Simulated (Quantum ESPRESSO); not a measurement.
**Strain and the band edges of Rb3SeF (invented, antiperovskite type)**

What does a small strain do to the gap and valleys of Rb3SeF (invented, antiperovskite type)? The cell was relaxed beforehand at this level; its volume lies 23.5 % under that of the starting entry.

Program: Quantum ESPRESSO 7.5. Level of theory: DFT PBEsol, scalar-relativistic, plane waves, GBRV ultrasoft pseudopotentials. Results are calculated unless marked as measured.

### Step 1. The starting structure

Symmetry: Pm-3m, No. 221, cubic system. Conventional cell: a = 6.402 Å, b = 6.402 Å, c = 6.402 Å, α = 90.00°, β = 90.00°, γ = 90.00°. Nearest to F lie 12 Rb at 4.53 Å. Nearest to Se lie 6 Rb at 3.20 Å. Nearest to Rb lie 2 Se at 3.20 Å. Farther neighbours and most contacts between anions are not listed.

As a file:

```cif
data_structure
_symmetry_space_group_name_H-M 'Pm-3m'
_symmetry_Int_Tables_number 221
_cell_length_a 6.4025
_cell_length_b 6.4025
_cell_length_c 6.4025
_cell_angle_alpha 90.000
_cell_angle_beta 90.000
_cell_angle_gamma 90.000
_cell_volume 262.45
loop_
_atom_site_label
_atom_site_type_symbol
_atom_site_symmetry_multiplicity
_atom_site_Wyckoff_symbol
_atom_site_fract_x
_atom_site_fract_y
_atom_site_fract_z
_atom_site_occupancy
F1 F 1 a 0.00000 0.00000 0.00000 1
Se1 Se 1 b 0.50000 0.50000 0.50000 1
Rb1 Rb 3 c 0.50000 0.50000 0.00000 1
```

### Step 2. Ground state

The self-consistent density of the unstrained cell, on which its band runs build.

File scf.in:

```
 &control
    calculation='scf',
    prefix='x',
    outdir='./tmp',
    pseudo_dir='./pseudo',
    tprnfor=.true.,
    tstress=.true.,
 /
 &system
    ibrav=0,
    nat=5,
    ntyp=3,
    ecutwfc=45.0,
    ecutrho=270.0,
    occupations='fixed',
    nbnd=22,
 /
 &electrons
    conv_thr=1.0d-12,
    mixing_beta=0.7,
    electron_maxstep=100,
 /
ATOMIC_SPECIES
 F      18.9984  F.upf
 Se     78.9710  Se.upf
 Rb     85.4678  Rb.upf
CELL_PARAMETERS angstrom
     6.402488798    0.000000000    0.000000000
     0.000000000    6.402488798    0.000000000
     0.000000000    0.000000000    6.402488798
ATOMIC_POSITIONS crystal
 F      0.000000000   0.000000000   0.000000000
 Se     0.500000000   0.500000000   0.500000000
 Rb     0.500000000   0.500000000   0.000000000
 Rb     0.500000000   0.000000000   0.500000000
 Rb     0.000000000   0.500000000   0.500000000
K_POINTS automatic
 4 4 4 0 0 0
```

On the command line:

```sh
$ OMP_NUM_THREADS=1 mpirun -n 4 pw.x -nk 4 -in scf.in > scf.out
```

What it wrote:

```text
Program PWSCF v.7.5

     This program is part of the open-source Quantum ESPRESSO suite
     for quantum simulation of materials; please cite
         "P. Giannozzi et al., J. Phys.:Condens. Matter 21 395502 (2009);
         "P. Giannozzi et al., J. Phys.:Condens. Matter 29 465901 (2017);
         "P. Giannozzi et al., J. Chem. Phys. 152 154105 (2020);
     in publications or presentations arising from this work. More details at

     Message from routine setup:
[...]
Total force =     0.000000     Total SCF correction =     0.000000

     Computing stress (Cartesian axis) and pressure

     negative rho (up, down):  2.130E-01 0.000E+00
          total   stress  (Ry/bohr**3)                   (kbar)     P=        0.00
[...]
0.00000000   0.00000003   0.00000000            0.00        0.00        0.00
   0.00000000   0.00000000   0.00000003            0.00        0.00        0.00

     Writing all to output data dir ./tmp/x.save/ :
     XML data file, charge density, pseudopotentials, collected wavefunctions

   JOB DONE.
[key lines of the parts left out:]
!    total energy              =    -251.47023611 Ry
convergence has been achieved in  13 iterations
```

Run time: 25 s. Hardware: 4 MPI ranks of Arm Neoverse V2, shared host; peak memory 0.25 GiB; 98 s of CPU time.

This step gave:

```yaml
free_energy: -3421.4269 eV
energy_per_atom: -684.2854 eV
volume_per_atom: 52.49 Å³
pressure: 0 GPa
gap_on_the_ground_state_mesh: 1.592 eV
```

At this level the gap is 1.59 eV on the k-mesh of the self-consistent run, which can miss the band edges.

### Step 3. Effective masses

The curvature is taken from levels at small steps around each extremum, in 13 directions and at two step lengths.

File bands.in:

```
 &control
  verbosity = 'high'
    calculation='bands',
    prefix='x',
    outdir='./tmp',
    pseudo_dir='./pseudo',
 /
 &system
  nbnd = 31
    ibrav=0,
    nat=5,
    ntyp=3,
    ecutwfc=45.0,
    ecutrho=270.0,
    occupations='fixed',
 /
 &electrons
  diago_full_acc = .true.
  diago_thr_init = 1.0d-9
    conv_thr=1.0d-12,
    mixing_beta=0.7,
    electron_maxstep=100,
 /
ATOMIC_SPECIES
 F      18.9984  F.upf
 Se     78.9710  Se.upf
 Rb     85.4678  Rb.upf
CELL_PARAMETERS angstrom
     6.402488798    0.000000000    0.000000000
     0.000000000    6.402488798    0.000000000
     0.000000000    0.000000000    6.402488798
ATOMIC_POSITIONS crystal
 F      0.000000000   0.000000000   0.000000000
 Se     0.500000000   0.500000000   0.500000000
 Rb     0.500000000   0.500000000   0.000000000
 Rb     0.500000000   0.000000000   0.500000000
 Rb     0.000000000   0.500000000   0.500000000
K_POINTS crystal
 106
   0.000000000  0.000000000  0.000000000 1
   0.008151902  0.000000000  0.000000000 1
   0.000000000  0.008151902  0.000000000 1
   0.000000000  0.000000000  0.008151902 1
   0.005764265  0.005764265  0.000000000 1
   0.005764265 -0.005764265  0.000000000 1
   0.005764265  0.000000000  0.005764265 1
   0.005764265  0.000000000 -0.005764265 1
      [... 98 more points cut here ...]
```

On the command line:

```sh
$ OMP_NUM_THREADS=1 mpirun -n 4 pw.x -nk 4 -in bands.in > bands.out
```

What it wrote:

```text
[banner, memory and clock lines left out]
Program PWSCF v.7.5

     Atomic positions and unit cell read from directory:
     ./tmp/x.save/

     Message from routine setup:
     using ibrav=0 with symmetry is DISCOURAGED, use correct ibrav instead

     G-vector sticks info

     bravais-lattice index     =            0
     lattice parameter (alat)  =      12.0990  a.u.
     unit-cell volume          =    1771.1000 (a.u.)^3
     number of atoms/cell      =            5
     number of atomic types    =            3
     number of electrons       =        40.00
[...]
5.1960   5.1960   7.3067   7.3093   7.3093   7.8088   7.9907

          k = 0.0000 0.0000 0.0082 (  9045 PWs)   bands (ev):

[...]
5.1960   5.1960   7.3067   7.3093   7.3093   7.8088   7.9907

     [... levels at further points cut ...]
          k = 0.0176-0.0176-0.0176 (  9045 PWs)   bands (ev):

[...]
-9.9176  -9.9173  -9.7603  -9.7494  -9.7494  -9.3996   0.3743   0.3743
     0.3743   0.9965   0.9976   0.9976   2.6009   4.8912   4.8912   5.1983
     5.1985   5.1985   7.2816   7.3050   7.3050   7.8356   7.9833

     XML data file, pseudopotentials, collected wavefunctions
```

Wall time 2.4 min (4 MPI ranks); peak memory 0.17 GiB.

Numbers from this step:

```
gap                             : 1.592 eV
least direct gap at the extrema : 1.592 eV
```

Principal masses from central differences at 0.008 and 0.03 1/Å; none where several bands meet, where no mass tensor could be fitted or where the gap at the point is too small for a parabola; 0.04 and 0.08 1/Å away from Γ, extrapolated to zero step, since the plane-wave count jumps with k. Band extrema:

```
      band  point  k1  k2  k3  valleys in the zone  degeneracy  E - E_VBM (eV)  direct gap there (eV)  m1 (m_e)  m2 (m_e)  m3 (m_e)  DOS mass of one valley (m_e)  conductivity mass (m_e)  non-parabolicity (1/eV)
conduction      Γ   0   0   0                    1           1           1.592                  1.592      0.47      0.47      0.47                          0.47                     0.47                        -
   valence      Γ   0   0   0                    1           3               0                  1.592         -         -         -                             -                        -                        -
```

The refined gap is 1.592 eV, within a few meV of the value on the ground-state mesh. The valence top is threefold here, which spin–orbit coupling would split.

### Step 4. Ground state of the strained cell: uniform, +1 %

Uniform scaling of the cell gives the volume potentials and the stiffness against it.

The cell differs from the one that the last finished run ended in (a 6.402 → 6.467 Å, b 6.402 → 6.467 Å, c 6.402 → 6.467 Å).

Changes to scf.in since step 2:

```diff
@@ -18,3 +18,3 @@
  &electrons
-    conv_thr=1.0d-12,
+    conv_thr=1.0d-10,
     mixing_beta=0.7,
@@ -27,5 +27,5 @@
 CELL_PARAMETERS angstrom
-     6.402488798    0.000000000    0.000000000
-     0.000000000    6.402488798    0.000000000
-     0.000000000    0.000000000    6.402488798
+     6.466513686    0.000000000    0.000000000
+     0.000000000    6.466513686    0.000000000
+     0.000000000    0.000000000    6.466513686
 ATOMIC_POSITIONS crystal
```

On the command line:

```sh
$ OMP_NUM_THREADS=1 mpirun -n 4 pw.x -nk 4 -in scf.in > scf.out
```

What it wrote:

```text
[banner, memory and clock lines left out]
Program PWSCF v.7.5

     Message from routine setup:
     using ibrav=0 with symmetry is DISCOURAGED, use correct ibrav instead

     G-vector sticks info

     bravais-lattice index     =            0
     lattice parameter (alat)  =      12.2199  a.u.
     unit-cell volume          =    1824.7661 (a.u.)^3
     number of atoms/cell      =            5
     number of atomic types    =            3
     number of electrons       =        40.00
[...]
atom    5 type  3   force =     0.00000000    0.00000000    0.00000000

     Total force =     0.000000     Total SCF correction =     0.000000

     Computing stress (Cartesian axis) and pressure

     negative rho (up, down):  2.126E-01 0.000E+00
          total   stress  (Ry/bohr**3)                   (kbar)     P=       -2.78
[...]
0.00000000  -0.00001893   0.00000000            0.00       -2.78        0.00
   0.00000000   0.00000000  -0.00001893            0.00        0.00       -2.78

     XML data file, charge density, pseudopotentials, collected wavefunctions
[key lines of the parts left out:]
!    total energy              =    -251.46972393 Ry
convergence has been achieved in  12 iterations
```

Elapsed: 24 s, on 4 MPI ranks; peak memory 0.26 GiB.

The run ends at a pressure of -0.28 GPa.

### Step 5. Strained cell: uniform, +1 %

The levels at the band extrema in this cell.

File bands.in:

```
 &control
  verbosity = 'high'
    calculation='bands',
    prefix='x',
    outdir='./tmp',
    pseudo_dir='./pseudo',
 /
 &system
  nbnd = 29
    ibrav=0,
    nat=5,
    ntyp=3,
    ecutwfc=45.0,
    ecutrho=270.0,
    occupations='fixed',
 /
 &electrons
  diago_full_acc = .true.
  diago_thr_init = 1.0d-9
    conv_thr=1.0d-10,
    mixing_beta=0.7,
    electron_maxstep=100,
 /
ATOMIC_SPECIES
 F      18.9984  F.upf
 Se     78.9710  Se.upf
 Rb     85.4678  Rb.upf
CELL_PARAMETERS angstrom
     6.466513686    0.000000000    0.000000000
     0.000000000    6.466513686    0.000000000
     0.000000000    0.000000000    6.466513686
ATOMIC_POSITIONS crystal
 F      0.000000000   0.000000000   0.000000000
 Se     0.500000000   0.500000000   0.500000000
 Rb     0.500000000   0.500000000   0.000000000
 Rb     0.500000000   0.000000000   0.500000000
 Rb     0.000000000   0.500000000   0.500000000
K_POINTS crystal
 2
   0.000000000  0.000000000  0.000000000 1
   0.000000000  0.000000000  0.000000000 1
```

On the command line:

```sh
$ OMP_NUM_THREADS=1 mpirun -n 4 pw.x -nk 4 -in bands.in > bands.out
```

What it wrote:

```text
[banner, memory and clock lines left out]
Program PWSCF v.7.5

     Atomic positions and unit cell read from directory:
     ./tmp/x.save/

     Message from routine setup:
     using ibrav=0 with symmetry is DISCOURAGED, use correct ibrav instead

     Message from routine divide_et_impera:
     suboptimal parallelization: some nodes have no k-points

     G-vector sticks info

     bravais-lattice index     =            0
     lattice parameter (alat)  =      12.2199  a.u.
     unit-cell volume          =    1824.7661 (a.u.)^3
     number of atoms/cell      =            5
[...]
-25.9462 -25.9290 -25.9290 -17.8923 -10.1762 -10.1762 -10.1762 -10.1042
   -10.1042 -10.1042  -9.9326  -9.9326  -9.9326  -9.5266   0.2935   0.2935
     0.2935   0.8356   0.8356   0.8356   2.4463   4.7295   4.7295   5.0631
     5.0631   5.0631   7.0682   7.0682   7.0682

          k = 0.0000 0.0000 0.0000 (  9315 PWs)   bands (ev):

   -25.9462 -25.9290 -25.9290 -17.8923 -10.1762 -10.1762 -10.1762 -10.1042
   -10.1042 -10.1042  -9.9326  -9.9326  -9.9326  -9.5266   0.2935   0.2935
     0.2935   0.8356   0.8356   0.8356   2.4463   4.7295   4.7295   5.0631
     5.0631   5.0631   7.0682   7.0682   7.0682

     XML data file, pseudopotentials, collected wavefunctions
```

It took 5.1 s on 4 MPI ranks; peak memory 0.18 GiB.

From the highest filled level of the list; bands 1 to 20 are filled. Levels at the listed points:

```
k1  k2  k3  band 18 (eV)  band 19 (eV)  band 20 (eV)  band 21 (eV)  band 22 (eV)  band 23 (eV)
 0   0   0             0             0             0         1.611         3.894         3.894
 0   0   0             0             0             0         1.611         3.894         3.894
```

### Step 6. Ground state of the strained cell: uniform, -1 %

The same strain reversed: the difference of the two runs gives the linear term.

The cell differs from the one that the last finished run ended in (a 6.467 → 6.338 Å, b 6.467 → 6.338 Å, c 6.467 → 6.338 Å).

Changes to scf.in since step 4:

```diff
@@ -27,5 +27,5 @@
 CELL_PARAMETERS angstrom
-     6.466513686    0.000000000    0.000000000
-     0.000000000    6.466513686    0.000000000
-     0.000000000    0.000000000    6.466513686
+     6.338463910    0.000000000    0.000000000
+     0.000000000    6.338463910    0.000000000
+     0.000000000    0.000000000    6.338463910
 ATOMIC_POSITIONS crystal
```

On the command line:

```sh
$ OMP_NUM_THREADS=1 mpirun -n 4 pw.x -nk 4 -in scf.in > scf.out
```

What it wrote:

```text
[banner, memory and clock lines left out]
Program PWSCF v.7.5

     Message from routine setup:
     using ibrav=0 with symmetry is DISCOURAGED, use correct ibrav instead

     G-vector sticks info

     bravais-lattice index     =            0
     lattice parameter (alat)  =      11.9780  a.u.
     unit-cell volume          =    1718.4966 (a.u.)^3
     number of atoms/cell      =            5
     number of atomic types    =            3
     number of electrons       =        40.00
[...]
atom    5 type  3   force =     0.00000000    0.00000000    0.00000000

     Total force =     0.000000     Total SCF correction =     0.000000

     Computing stress (Cartesian axis) and pressure

     negative rho (up, down):  2.131E-01 0.000E+00
          total   stress  (Ry/bohr**3)                   (kbar)     P=        3.22
[...]
0.00000000   0.00002190   0.00000000            0.00        3.22        0.00
   0.00000000   0.00000000   0.00002190            0.00        0.00        3.22

     XML data file, charge density, pseudopotentials, collected wavefunctions
[key lines of the parts left out:]
!    total energy              =    -251.46966574 Ry
convergence has been achieved in  10 iterations
```

It took 20 s on 4 MPI ranks; peak memory 0.24 GiB; 79 s of CPU time.

The run ends at a pressure of 0.32 GPa.

### Step 7. Strained cell: uniform, -1 %

Changes to bands.in since step 5:

```diff
@@ -28,5 +28,5 @@
 CELL_PARAMETERS angstrom
-     6.466513686    0.000000000    0.000000000
-     0.000000000    6.466513686    0.000000000
-     0.000000000    0.000000000    6.466513686
+     6.338463910    0.000000000    0.000000000
+     0.000000000    6.338463910    0.000000000
+     0.000000000    0.000000000    6.338463910
 ATOMIC_POSITIONS crystal
```

On the command line:

```sh
$ OMP_NUM_THREADS=1 mpirun -n 4 pw.x -nk 4 -in bands.in > bands.out
```

What it wrote:

```text
[banner, memory and clock lines left out]
Program PWSCF v.7.5

     Atomic positions and unit cell read from directory:
     ./tmp/x.save/

     Message from routine setup:
     using ibrav=0 with symmetry is DISCOURAGED, use correct ibrav instead

     Message from routine divide_et_impera:
     suboptimal parallelization: some nodes have no k-points

     G-vector sticks info

     bravais-lattice index     =            0
     lattice parameter (alat)  =      11.9780  a.u.
     unit-cell volume          =    1718.4966 (a.u.)^3
     number of atoms/cell      =            5
[...]
-25.5656 -25.5428 -25.5428 -17.7283  -9.8259  -9.8259  -9.8259  -9.7248
    -9.7248  -9.7248  -9.5602  -9.5602  -9.5602  -9.2924   0.4596   0.4596
     0.4596   1.1777   1.1777   1.1777   2.7467   5.0534   5.0534   5.3329
     5.3329   5.3329   7.5598   7.5598   7.5598

          k = 0.0000 0.0000 0.0000 (  8733 PWs)   bands (ev):

   -25.5656 -25.5428 -25.5428 -17.7283  -9.8259  -9.8259  -9.8259  -9.7248
    -9.7248  -9.7248  -9.5602  -9.5602  -9.5602  -9.2924   0.4596   0.4596
     0.4596   1.1777   1.1777   1.1777   2.7467   5.0534   5.0534   5.3329
     5.3329   5.3329   7.5598   7.5598   7.5598

     XML data file, pseudopotentials, collected wavefunctions
```

Wall time 4.7 s (4 MPI ranks); peak memory 0.17 GiB.

From the highest filled level of the list; bands 1 to 20 are filled. Levels at the listed points:

```
k1  k2  k3  band 18 (eV)  band 19 (eV)  band 20 (eV)  band 21 (eV)  band 22 (eV)  band 23 (eV)
 0   0   0             0             0             0         1.569         3.876         3.876
 0   0   0             0             0             0         1.569         3.876         3.876
```

### Step 8. Ground state of the strained cell: along z, +1 %

A stretch along z lowers the symmetry: it can split degenerate edges and shift valleys on the z axis against those on x and y.

The cell differs from the one that the last finished run ended in (a 6.338 → 6.402 Å, b 6.338 → 6.402 Å, c 6.338 → 6.467 Å).

Changes to scf.in since step 6:

```diff
@@ -27,5 +27,5 @@
 CELL_PARAMETERS angstrom
-     6.338463910    0.000000000    0.000000000
-     0.000000000    6.338463910    0.000000000
-     0.000000000    0.000000000    6.338463910
+     6.402488798    0.000000000    0.000000000
+     0.000000000    6.402488798    0.000000000
+     0.000000000    0.000000000    6.466513686
 ATOMIC_POSITIONS crystal
```

On the command line:

```sh
$ OMP_NUM_THREADS=1 mpirun -n 4 pw.x -nk 4 -in scf.in > scf.out
```

What it wrote:

```text
[banner, memory and clock lines left out]
Program PWSCF v.7.5

     Message from routine setup:
     using ibrav=0 with symmetry is DISCOURAGED, use correct ibrav instead

     G-vector sticks info

     bravais-lattice index     =            0
     lattice parameter (alat)  =      12.0990  a.u.
     unit-cell volume          =    1788.8110 (a.u.)^3
     number of atoms/cell      =            5
     number of atomic types    =            3
     number of electrons       =        40.00
[...]
atom    5 type  3   force =     0.00000000    0.00000000    0.00000000

     Total force =     0.000000     Total SCF correction =     0.000000

     Computing stress (Cartesian axis) and pressure

     negative rho (up, down):  2.129E-01 0.000E+00
          total   stress  (Ry/bohr**3)                   (kbar)     P=       -0.95
[...]
0.00000000  -0.00000059   0.00000000            0.00       -0.09        0.00
   0.00000000   0.00000000  -0.00001810            0.00        0.00       -2.66

     XML data file, charge density, pseudopotentials, collected wavefunctions
[key lines of the parts left out:]
!    total energy              =    -251.47007581 Ry
convergence has been achieved in  10 iterations
```

Elapsed: 26 s, on 4 MPI ranks; peak memory 0.26 GiB.

The run ends at a pressure of -0.09 GPa.

### Step 9. Strained cell: along z, +1 %

Changes to bands.in since step 7:

```diff
@@ -28,5 +28,5 @@
 CELL_PARAMETERS angstrom
-     6.338463910    0.000000000    0.000000000
-     0.000000000    6.338463910    0.000000000
-     0.000000000    0.000000000    6.338463910
+     6.402488798    0.000000000    0.000000000
+     0.000000000    6.402488798    0.000000000
+     0.000000000    0.000000000    6.466513686
 ATOMIC_POSITIONS crystal
```

On the command line:

```sh
$ OMP_NUM_THREADS=1 mpirun -n 4 pw.x -nk 4 -in bands.in > bands.out
```

What it wrote:

```text
[banner, memory and clock lines left out]
Program PWSCF v.7.5

     Atomic positions and unit cell read from directory:
     ./tmp/x.save/

     Message from routine setup:
     using ibrav=0 with symmetry is DISCOURAGED, use correct ibrav instead

     Message from routine divide_et_impera:
     suboptimal parallelization: some nodes have no k-points

     G-vector sticks info

     bravais-lattice index     =            0
     lattice parameter (alat)  =      12.0990  a.u.
     unit-cell volume          =    1788.8110 (a.u.)^3
     number of atoms/cell      =            5
[...]
-25.8385 -25.7998 -25.7886 -17.8394 -10.0663 -10.0663 -10.0553  -9.9851
    -9.9851  -9.9665  -9.8245  -9.8033  -9.8033  -9.4510   0.3458   0.3477
     0.3477   0.9180   0.9592   0.9592   2.5439   4.8120   4.8589   5.1487
     5.1487   5.1565   7.1876   7.2486   7.2486

          k = 0.0000 0.0000 0.0000 (  9111 PWs)   bands (ev):

   -25.8385 -25.7998 -25.7886 -17.8394 -10.0663 -10.0663 -10.0553  -9.9851
    -9.9851  -9.9665  -9.8245  -9.8033  -9.8033  -9.4510   0.3458   0.3477
     0.3477   0.9180   0.9592   0.9592   2.5439   4.8120   4.8589   5.1487
     5.1487   5.1565   7.1876   7.2486   7.2486

     XML data file, pseudopotentials, collected wavefunctions
```

The job ended after 4.9 s (4 MPI ranks; peak memory 0.17 GiB).

From the highest filled level of the list; bands 1 to 20 are filled. Levels at the listed points:

```
k1  k2  k3  band 18 (eV)  band 19 (eV)  band 20 (eV)  band 21 (eV)  band 22 (eV)  band 23 (eV)
 0   0   0       -0.0413             0             0         1.585         3.853           3.9
 0   0   0       -0.0413             0             0         1.585         3.853           3.9
```

(Part 1 of 2 ends here.)

[Launcher and loader lines and one remark on files are left out of these logs.]

[Logs are printed without paths, hosts, clocks, repeated set-up lines and the standing remarks that a program may print on its own settings, such as how far it seeks lower states.]

[Hosts, paths, dates, database ids (printed as entryN), source tags and the programs' standing remarks are cut or masked in the printed files.]
